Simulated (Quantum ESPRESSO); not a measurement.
# Band extrema and thermoelectric coefficients of AlGaN2 ([0001] superlattice of 4 + 4 bilayers, cell built by hand), part 5 of 7

Aim: where do the bands of AlGaN2 ([0001] superlattice of 4 + 4 bilayers, cell built by hand) have their extrema, how heavy are electrons and holes, and what Seebeck coefficient follows?

Quantum ESPRESSO 7.5; DFT PBEsol, scalar-relativistic, plane waves, GBRV ultrasoft pseudopotentials.

So far, gap on the ground-state mesh (eV): step 2 (a first look on a coarse mesh) 2.55; step 3 (relaxation) 2.42. The relaxed cell has a = 3.148, c = 20.360 Å (conventional setting).

The structure was built from a prototype and need not be the compound's stable phase.

## Step 6: Bands along a path

Eigenvalues along a path through the zone show the dispersion between the points of the mesh.

A path through the symmetry points, for the eye.

Contents of bands.in:

```
 &control
  verbosity = 'high'
    calculation='bands',
    prefix='x',
    outdir='./tmp',
    pseudo_dir='./pseudo',
 /
 &system
  nbnd = 86
    ibrav=0,
    nat=16,
    ntyp=3,
    ecutwfc=45.0,
    ecutrho=270.0,
    occupations='fixed',
 /
 &electrons
  diago_full_acc = .true.
  diago_thr_init = 1.0d-9
    conv_thr=1.0d-12,
    mixing_beta=0.7,
    electron_maxstep=100,
 /
ATOMIC_SPECIES
 Ga     69.7230  Ga.upf
 Al     26.9815  Al.upf
 N      14.0070  N.upf
CELL_PARAMETERS angstrom
     3.147868209    0.000000000    0.000000000
    -1.573934105    2.726133837    0.000000000
     0.000000000    0.000000000   20.359748274
ATOMIC_POSITIONS crystal
 Ga     0.333333333   0.666666667  -0.004802338
 Ga     0.666666667   0.333333333   0.123112572
 Ga     0.333333333   0.666666667   0.251073567
 Ga     0.666666667   0.333333333   0.379196205
 Al     0.333333333   0.666666667   0.503962413
 Al     0.666666667   0.333333333   0.625947669
 Al     0.333333333   0.666666667   0.747864312
 Al     0.666666667   0.333333333   0.869689406
 N      0.333333333   0.666666667   0.091362082
 N      0.666666667   0.333333333   0.219318927
 N      0.333333333   0.666666667   0.347278620
 N      0.666666667   0.333333333   0.475666657
 N      0.333333333   0.666666667   0.597203808
 N      0.666666667   0.333333333   0.719128498
 N      0.333333333   0.666666667   0.841050279
 N      0.666666667   0.333333333   0.962947323
K_POINTS crystal
 75
   0.000000000  0.000000000  0.000000000 1
   0.062500000  0.000000000  0.000000000 1
   0.125000000  0.000000000  0.000000000 1
   0.187500000  0.000000000  0.000000000 1
   0.250000000  0.000000000  0.000000000 1
   0.312500000  0.000000000  0.000000000 1
   0.375000000  0.000000000  0.000000000 1
   0.437500000  0.000000000  0.000000000 1
      [... 67 more points cut here ...]
```

The run is started by

```console
$ OMP_NUM_THREADS=1 mpirun -n 4 pw.x -nk 4 -in bands.in > bands.out
```

Output:

```text
[banner, memory and clock lines left out]
Program PWSCF v.7.5

     Atomic positions and unit cell read from directory:
     ./tmp/x.save/

     Message from routine setup:
     using ibrav=0 with symmetry is DISCOURAGED, use correct ibrav instead

     G-vector sticks info

     bravais-lattice index     =            0
     lattice parameter (alat)  =       5.9486  a.u.
     unit-cell volume          =    1179.0514 (a.u.)^3
     number of atoms/cell      =           16
     number of atomic types    =            3
     number of electrons       =       128.00
     number of Kohn-Sham states=           86
     kinetic-energy cutoff     =      45.0000  Ry
     charge density cutoff     =     270.0000  Ry
     Exchange-correlation= SLA  PW   PSX  PSC
                           (   1   4  10   8   0   0   0)

     celldm(1)=   5.948609  celldm(2)=   0.000000  celldm(3)=   0.000000
     celldm(4)=   0.000000  celldm(5)=   0.000000  celldm(6)=   0.000000

     crystal axes: (cart. coord. in units of alat)
               a(1) = (   1.000000   0.000000   0.000000 )
               a(2) = (  -0.500000   0.866025   0.000000 )
               a(3) = (   0.000000   0.000000   6.467789 )

     reciprocal axes: (cart. coord. in units 2 pi/alat)
               b(1) = (  1.000000  0.577350 -0.000000 )
               b(2) = (  0.000000  1.154701  0.000000 )
               b(3) = (  0.000000 -0.000000  0.154612 )

     PseudoPot. # 1 for Ga read from file:
     ./pseudo/Ga.upf
     Pseudo is Ultrasoft + core correction, Zval = 19.0
     Using radial grid of  871 points,  6 beta functions with:
                l(1) =   0
                l(2) =   0
                l(3) =   1
                l(4) =   1
                l(5) =   2
                l(6) =   2
     Q(r) pseudized with  8 coefficients,  rinner =    1.250   1.250   1.250
                                                       1.250   1.250

     PseudoPot. # 2 for Al read from file:
     ./pseudo/Al.upf
     Pseudo is Ultrasoft + core correction, Zval =  3.0
     Using radial grid of  893 points,  3 beta functions with:
                l(1) =   0
                l(2) =   1
                l(3) =   2
     Q(r) pseudized with  8 coefficients,  rinner =    0.900   0.900   0.900
                                                       0.900   0.900

     PseudoPot. # 3 for N  read from file:
     ./pseudo/N.upf
     Pseudo is Ultrasoft + core correction, Zval =  5.0
     Using radial grid of  729 points,  4 beta functions with:
                l(1) =   0
                l(2) =   0
                l(3) =   1
                l(4) =   1
     Q(r) pseudized with  8 coefficients,  rinner =    0.900   0.900   0.900

     atomic species   valence    mass     pseudopotential
     Ga               19.00    69.72300     Ga( 1.00)
     Al                3.00    26.98150     Al( 1.00)
     N                 5.00    14.00700     N ( 1.00)

      6 Sym. Ops. (no inversion) found

   Cartesian axes

     site n.     atom                  positions (alat units)
         1        Ga     tau(   1) = (  -0.0000000   0.5773503  -0.0310605  )
         2        Ga     tau(   2) = (   0.5000000   0.2886751   0.7962662  )
         3        Ga     tau(   3) = (  -0.0000000   0.5773503   1.6238909  )
         4        Ga     tau(   4) = (   0.5000000   0.2886751   2.4525612  )
         5        Al     tau(   5) = (  -0.0000000   0.5773503   3.2595227  )
         6        Al     tau(   6) = (   0.5000000   0.2886751   4.0484976  )
         7        Al     tau(   7) = (  -0.0000000   0.5773503   4.8370288  )
         8        Al     tau(   8) = (   0.5000000   0.2886751   5.6249678  )
         9        N      tau(   9) = (  -0.0000000   0.5773503   0.5909107  )
        10        N      tau(  10) = (   0.5000000   0.2886751   1.4185086  )
        11        N      tau(  11) = (  -0.0000000   0.5773503   2.2461249  )
        12        N      tau(  12) = (   0.5000000   0.2886751   3.0765117  )
        13        N      tau(  13) = (  -0.0000000   0.5773503   3.8625884  )
        14        N      tau(  14) = (   0.5000000   0.2886751   4.6511716  )
        15        N      tau(  15) = (  -0.0000000   0.5773503   5.4397360  )
        16        N      tau(  16) = (   0.5000000   0.2886751   6.2281404  )

   Crystallographic axes

     site n.     atom                  positions (cryst. coord.)
         1        Ga     tau(   1) = (  0.3333333  0.6666667 -0.0048023  )
         2        Ga     tau(   2) = (  0.6666667  0.3333333  0.1231126  )
         3        Ga     tau(   3) = (  0.3333333  0.6666667  0.2510736  )
         4        Ga     tau(   4) = (  0.6666667  0.3333333  0.3791962  )
         5        Al     tau(   5) = (  0.3333333  0.6666667  0.5039624  )
         6        Al     tau(   6) = (  0.6666667  0.3333333  0.6259477  )
         7        Al     tau(   7) = (  0.3333333  0.6666667  0.7478643  )
         8        Al     tau(   8) = (  0.6666667  0.3333333  0.8696894  )
         9        N      tau(   9) = (  0.3333333  0.6666667  0.0913621  )
        10        N      tau(  10) = (  0.6666667  0.3333333  0.2193189  )
        11        N      tau(  11) = (  0.3333333  0.6666667  0.3472786  )
        12        N      tau(  12) = (  0.6666667  0.3333333  0.4756667  )
        13        N      tau(  13) = (  0.3333333  0.6666667  0.5972038  )
        14        N      tau(  14) = (  0.6666667  0.3333333  0.7191285  )
        15        N      tau(  15) = (  0.3333333  0.6666667  0.8410503  )
        16        N      tau(  16) = (  0.6666667  0.3333333  0.9629473  )

     number of k points=    75
                       cart. coord. in units 2pi/alat
        k(    1) = (   0.0000000   0.0000000   0.0000000), wk =   0.0266667
        k(    2) = (   0.0625000   0.0360844   0.0000000), wk =   0.0266667
        k(    3) = (   0.1250000   0.0721688   0.0000000), wk =   0.0266667
        k(    4) = (   0.1875000   0.1082532   0.0000000), wk =   0.0266667
        k(    5) = (   0.2500000   0.1443376   0.0000000), wk =   0.0266667
        k(    6) = (   0.3125000   0.1804220   0.0000000), wk =   0.0266667
        [...]

                       cryst. coord.
        k(    1) = (   0.0000000   0.0000000   0.0000000), wk =   0.0266667
        k(    2) = (   0.0625000   0.0000000   0.0000000), wk =   0.0266667
        k(    3) = (   0.1250000   0.0000000   0.0000000), wk =   0.0266667
        k(    4) = (   0.1875000  -0.0000000   0.0000000), wk =   0.0266667
        k(    5) = (   0.2500000   0.0000000   0.0000000), wk =   0.0266667
        k(    6) = (   0.3125000  -0.0000000   0.0000000), wk =   0.0266667
        [...]

     Dense  grid:    88401 G-vectors     FFT dimensions: (  32,  32, 216)

     Smooth grid:    48003 G-vectors     FFT dimensions: (  25,  25, 180)

     Dynamical RAM for                 wfc:       7.89 MB

     Dynamical RAM for     wfc (w. buffer):       7.89 MB

     Dynamical RAM for           str. fact:       4.05 MB

     Dynamical RAM for           local pot:       0.00 MB

     Dynamical RAM for          nlocal pot:      15.77 MB

     Dynamical RAM for                qrad:       3.96 MB

     Dynamical RAM for          rho,v,vnew:       9.11 MB

     Dynamical RAM for           G-vectors:       5.42 MB

     Dynamical RAM for          h,s,v(r/c):       1.35 MB

     Dynamical RAM for          <psi|beta>:       0.23 MB

     Dynamical RAM for                 psi:      15.77 MB

     Dynamical RAM for                hpsi:      15.77 MB

     Dynamical RAM for                spsi:      15.77 MB

     Dynamical RAM for      wfcinit/wfcrot:      15.94 MB

     Dynamical RAM for           addusdens:      66.43 MB

     The potential is recalculated from file :
     ./tmp/x.save/charge-density

     Starting wfcs are   96 randomized atomic wfcs

     Band Structure Calculation
     Davidson diagonalization with overlap

     Computing kpt #:     1  of    19 on this pool

     Computing kpt #:     2  of    19 on this pool

     Computing kpt #:     3  of    19 on this pool

     Computing kpt #:     4  of    19 on this pool

     Computing kpt #:     5  of    19 on this pool

     Computing kpt #:     6  of    19 on this pool

     Computing kpt #:     7  of    19 on this pool

     Computing kpt #:     8  of    19 on this pool

     Computing kpt #:     9  of    19 on this pool

     Computing kpt #:    10  of    19 on this pool

     Computing kpt #:    11  of    19 on this pool

     Computing kpt #:    12  of    19 on this pool

     Computing kpt #:    13  of    19 on this pool

     Computing kpt #:    14  of    19 on this pool

     Computing kpt #:    15  of    19 on this pool

     Computing kpt #:    16  of    19 on this pool

     Computing kpt #:    17  of    19 on this pool

     Computing kpt #:    18  of    19 on this pool

     Computing kpt #:    19  of    19 on this pool

     ethr =  1.00E-09,  avg # of iterations = 41.0

     End of band structure calculation

          k = 0.0000 0.0000 0.0000 (  6059 PWs)   bands (ev):

   -83.3794 -83.3735 -83.3735 -83.2536 -83.2469 -83.2469 -83.1297 -83.1233
   -83.1233 -83.0177 -83.0145 -83.0145  -6.8070  -6.4928  -6.3404  -6.0609
    -5.9339  -5.6938  -5.1611  -4.5168  -4.2648  -4.2648  -4.1382  -4.1382
    -4.0924  -4.0148  -4.0148  -3.9733  -3.9733  -3.8892  -3.8892  -3.8337
    -3.8337  -3.8058  -3.7097  -3.7097  -3.5941  -3.5941  -3.3692  -2.7896
     2.2312   3.2831   3.4381   5.3521   5.4039   7.5998   7.6155   7.7137
     7.7137   7.9501   7.9501   8.1627   8.1627   8.4066   8.4066   8.4451
     8.4451   8.7382   8.7382   9.0176   9.0247   9.0247   9.3076   9.3076
    11.7265  12.8693  13.1907  13.7874  13.9644  14.4053  14.8465  15.0198
    17.8623  17.9806  18.2395  18.5709  18.9636  19.2621  19.3308  19.3308
    19.3932  19.3932  19.4432  19.4432  19.6236  19.7842

          k = 0.0625 0.0361 0.0000 (  6017 PWs)   bands (ev):

   -83.3792 -83.3735 -83.3734 -83.2535 -83.2469 -83.2468 -83.1295 -83.1232
   -83.1232 -83.0176 -83.0144 -83.0143  -6.7655  -6.4538  -6.2974  -6.0342
    -5.9046  -5.6662  -5.1299  -4.4888  -4.2575  -4.2571  -4.1359  -4.1304
    -4.0846  -4.0086  -4.0070  -3.9753  -3.9738  -3.8867  -3.8812  -3.8465
    -3.8340  -3.7870  -3.7099  -3.7041  -3.6031  -3.5941  -3.3360  -2.7597
     2.2883   3.3247   3.4810   5.3461   5.3969   7.4373   7.4742   7.5319
[...]
19.3776  19.4443  19.5192  19.5615  19.5818  19.8737

          k = 0.1250 0.0722 0.0000 (  6043 PWs)   bands (ev):

[...]
19.3444  19.4267  19.7287  19.7943  19.8754  19.8849

          k = 0.1875 0.1083 0.0000 (  6039 PWs)   bands (ev):

[...]
19.2192  19.3046  19.6517  19.9800  20.0327  20.1722

     [... levels at further points cut ...]
          k = 0.3333 0.5774 0.0000 (  5922 PWs)   bands (ev):

[...]
-4.8459  -4.1845  -4.0792  -4.0379  -3.9965  -3.9865  -3.9490  -3.9430
    -3.9068  -3.8627  -3.8538  -3.8258  -3.8175  -3.7713  -3.7490  -3.7136
    -3.6746  -3.6478  -3.6313  -3.3281  -2.1602  -2.0314  -1.9615  -1.9080
     3.0444   3.1597   3.5101   3.5454   3.7722   4.0247   4.0773   4.1063
     4.1807   4.6419   4.6652   4.8801   4.9032   5.8540   5.8571   6.2418
     6.2591   6.3764   7.0672   7.1038   7.1241   7.1254   7.8563   7.8759
    13.8681  14.7117  14.7962  15.6980  15.7141  16.1452  16.2415  16.5937
    16.6033  16.7622  17.0242  17.0771  17.1667  17.6236  18.0650  18.1720
    18.4434  18.4781  18.7504  18.7554  19.9537  19.9836

     XML data file, pseudopotentials, collected wavefunctions
```

Wall time 3.9 min (4 MPI ranks of Arm Neoverse V1, shared host); peak memory 0.14 GiB; 15 min of CPU time.

The electronic bands at the labelled points (eV, zero at the Fermi or highest occupied level of the dense run; v1 is the highest filled band, c1 the lowest empty one):

```csv
point,v4,v3,v2,v1,c1,c2,c3,c4
Γ,-0.28,-0.28,0.00,0.00,2.42,3.56,3.88,4.48
halfway,-1.08,-0.92,-0.84,-0.57,4.30,4.68,5.20,5.48
M,-1.70,-1.49,-1.44,-1.10,4.06,4.24,4.40,4.55
halfway,-1.81,-1.79,-1.56,-1.52,4.74,4.94,5.20,5.30
K,-2.18,-2.18,-1.45,-1.43,4.56,5.40,5.49,6.39
halfway,-1.16,-1.15,-1.05,-0.95,4.87,5.20,5.68,5.87
Γ,-0.28,-0.28,0.00,0.00,2.42,3.56,3.88,4.48
halfway,-0.28,-0.28,0.00,0.00,2.48,3.39,4.07,4.46
A,-0.28,-0.28,0.00,0.00,2.54,3.26,4.28,4.36
halfway,-0.97,-0.89,-0.83,-0.57,4.30,4.72,5.13,5.33
L,-1.71,-1.59,-1.32,-1.11,3.95,4.17,4.56,4.85
halfway,-2.07,-2.02,-1.49,-1.43,4.75,4.94,5.04,5.29
H,-1.82,-1.77,-1.57,-1.53,4.66,5.00,6.11,6.27
halfway,-1.34,-1.17,-1.06,-0.94,4.88,5.20,5.61,5.91
A,-0.28,-0.28,0.00,0.00,2.54,3.26,4.28,4.36
jump to L,-1.71,-1.59,-1.32,-1.11,3.95,4.17,4.56,4.85
halfway,-1.62,-1.59,-1.36,-1.10,3.99,4.22,4.44,4.70
M,-1.70,-1.49,-1.44,-1.10,4.06,4.24,4.40,4.55
jump to H,-1.82,-1.77,-1.57,-1.53,4.66,5.00,6.11,6.27
halfway,-1.95,-1.93,-1.50,-1.47,4.60,5.14,5.80,6.41
K,-2.18,-2.18,-1.45,-1.43,4.56,5.40,5.49,6.39
```

The path shows a direct gap of 2.42 eV (valence top at Γ, conduction bottom at Γ).

(Continued in part 6 of 7.)

[Launcher and loader lines and one remark on files are left out of these logs.]

[Logs are printed without paths, hosts, clocks, repeated set-up lines and the standing remarks that a program may print on its own settings, such as how far it seeks lower states.]

[Hosts, paths, dates, database ids (printed as entryN), source tags and the programs' standing remarks are cut or masked in the printed files.]
